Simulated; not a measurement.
Records of electronic-structure calculations.

**CaTlSnH (built on the sites of a database entry of CaGaSnH): from the cell to its phonons**

The structure is trigonal, space group P3m1 (No. 156). The conventional cell has a = 4.585 Å, b = 4.585 Å, c = 4.997 Å, α = 90.00°, β = 90.00°, γ = 120.00°. Nearest to Ca lie 3 H at 2.65 Å. Tl has 1 H at 1.98 Å and 3 Sn at 2.83 Å nearest. Sn has 3 Tl at 2.83 Å nearest. Nearest to H lie 1 Tl at 1.98 Å and 3 Ca at 2.65 Å. Farther neighbours are not listed.

```
Ca Tl Sn H
1.0
     4.58534    0.00000    0.00000
    -2.29267    3.97102    0.00000
     0.00000    0.00000    4.99692
Ca Tl Sn H
1 1 1 1
Direct
  0.33333 0.66667 0.00497
  0.00000 0.00000 0.60920
  0.66667 0.33333 0.40817
  0.00000 0.00000 0.00456
```

- method: DFT PBEsol, scalar-relativistic, plane waves, norm-conserving pseudopotentials
- program: unnamed code
- settings of one run: cutoff 979.61 eV, 12×12×8 k-mesh, 3×3×2 q-mesh, Methfessel-Paxton occupations, smearing width 0.2 eV
- cost: 5 runs, 11 min in all on 8 threads of AMD EPYC 9R45, shared host (the runs of this entry)
- notes: The structure was built from a prototype and need not be the compound’s stable phase. The program’s warnings: eigensolver not converged, image ties in doubt and phonon interpolation lacks quadrupole term. With no gap, or one that is small against the smearing, the frequencies hang on the k mesh and the smearing, most of all near Kohn anomalies. Spin-orbit coupling is left out, which can matter for the heavy elements here. A phonon run warned that its eigensolver left some bands unconverged in a pass. The starting cell was built on a prototype and not taken from a measurement, so the phase need not exist. These are harmonic frequencies at zero temperature: anharmonic shifts, linewidths and thermal expansion are left out.
- space group after relaxation (within 0.01 Å): P3m1
- volume per atom: 22.7 Å³
- electronic character: no gap on this mesh
- highest optical mode at the zone centre (no LO-TO term): 1006 cm⁻¹
- lowest optical zone-centre mode: 96.8 cm⁻¹
- lowest mode on the q mesh (acoustic modes at Γ apart): 6.8 cm⁻¹
- highest frequency on the path or at a solved wavevector: 1112 cm⁻¹
- imaginary modes on the 3×3×2 q mesh: none

No mode is imaginary at the 6 irreducible wavevectors solved, but between them the interpolated path dips to 15.8i cm⁻¹, so stability is not settled. The optical modes at Γ span 97 to 1006 cm⁻¹.

[Logs are printed without paths, hosts, clocks, repeated set-up lines and the standing remarks that a program may print on its own settings, such as how far it seeks lower states.]

[Hosts, paths, dates, database ids (printed as entryN), source tags and the programs' standing remarks are cut or masked in the printed files.]
